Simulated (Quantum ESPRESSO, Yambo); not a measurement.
Related calculations, starting from SnS (puckered monolayer (GeS type)).

The cell holds 4 atoms: 2 Sn and 2 S. Cell: a = 4.294 Å, b = 4.084 Å, c = 14.000 Å, α = 90.0°, β = 90.0°, γ = 90.0°. Vacuum lies along c.

```xyz
4
Lattice="4.2938 0.0000 0.0000 0.0000 4.0839 0.0000 0.0000 0.0000 14.0000" Properties=species:S:1:pos:R:3
Sn    0.3772    0.0000    8.4217
S     2.1991    2.0419    8.1551
Sn    2.5240    2.0419    5.5783
S     0.0522    0.0000    5.8449
```

The structure was relaxed with PBE. The runs that relaxed it are not among those shown.

Binding of the lowest exciton below the direct gap on several meshes. Program: Yambo 5.3.0.

```csv
run,100 / in-plane k points,binding (eV)
18×18×1,0.3086,0.475
14×16×1,0.4464,0.521
12×12×1,0.6944,0.546
10×10×1,1,0.595
6×6×1,2.778,0.825
```

Q: Fit the values against 100 / in-plane k points by a straight line and predict the withheld run, 8×8×1 (100 / in-plane k points = 1.562). How good is the prediction?

Least squares: the means are x = 1.045 and y = 0.593 eV; Σ(x − x̄)(y − ȳ) = 0.5477 and Σ(x − x̄)² = 4.028, so the slope is 0.136.

binding: 0.450 +0.1360 x eV, with an r.m.s. residual of 0.010 eV. It predicts 0.663 eV; the run gave 0.672 eV, a miss of +0.009 eV, 3 % of the range of the series. The prediction is good.

With all rows in place the slope between neighbours lies between +0.1008 and +0.3357, so the series is no line and its intercept is not to be trusted; the two rows nearest to it give 0.372 eV.

Limits: not at the basis limit; no spin-orbit coupling.

Measured cost of this study's runs, whether or not they are used above (PBE, SnS, 4 atoms, cutoff 84 Ry), on shared hosts:

| program | run | k-mesh | bands | hardware | wall time |
| --- | --- | --- | --- | --- | --- |
| Quantum ESPRESSO's pw.x | SCF | 8×8×1 | – | 4 MPI ranks of Arm Neoverse V2 | 67 s |
| Quantum ESPRESSO's pw.x | states at fixed density | 8×8×1 | 57 | 4 MPI ranks of Arm Neoverse V2 | 45 s |
| Quantum ESPRESSO's pw.x | states at fixed density | 10×10×1 | 57 | 4 MPI ranks of Arm Neoverse V2 | 56 s |
| Quantum ESPRESSO's pw.x | states at fixed density | 12×12×1 | 57 | 4 MPI ranks of Arm Neoverse V2 | 83 s |
| Quantum ESPRESSO's pw.x | states at fixed density | 14×16×1 | 57 | 4 MPI ranks of Arm Neoverse V2 | 1.9 min |
| Quantum ESPRESSO's pw.x | states at fixed density | 18×18×1 | 57 | 4 MPI ranks of Arm Neoverse V2 | 2.8 min |

Each time is that of one step. Some steps read the files of earlier runs, which need not all be listed here.

[Paths, hosts, dates, memory and timing lines, banners, echoed tables and standing remarks are left out of the program output.]

[Logs are printed without paths, hosts, clocks, repeated set-up lines and the standing remarks that a program may print on its own settings, such as how far it seeks lower states.]

[Runs of the session that timed out or met a known fault of the program may be left out.]

[Hosts, paths, dates, database ids (printed as entryN), source tags and the programs' standing remarks are cut or masked in the printed files.]

[This study's Quantum ESPRESSO runs used version 7.5.]
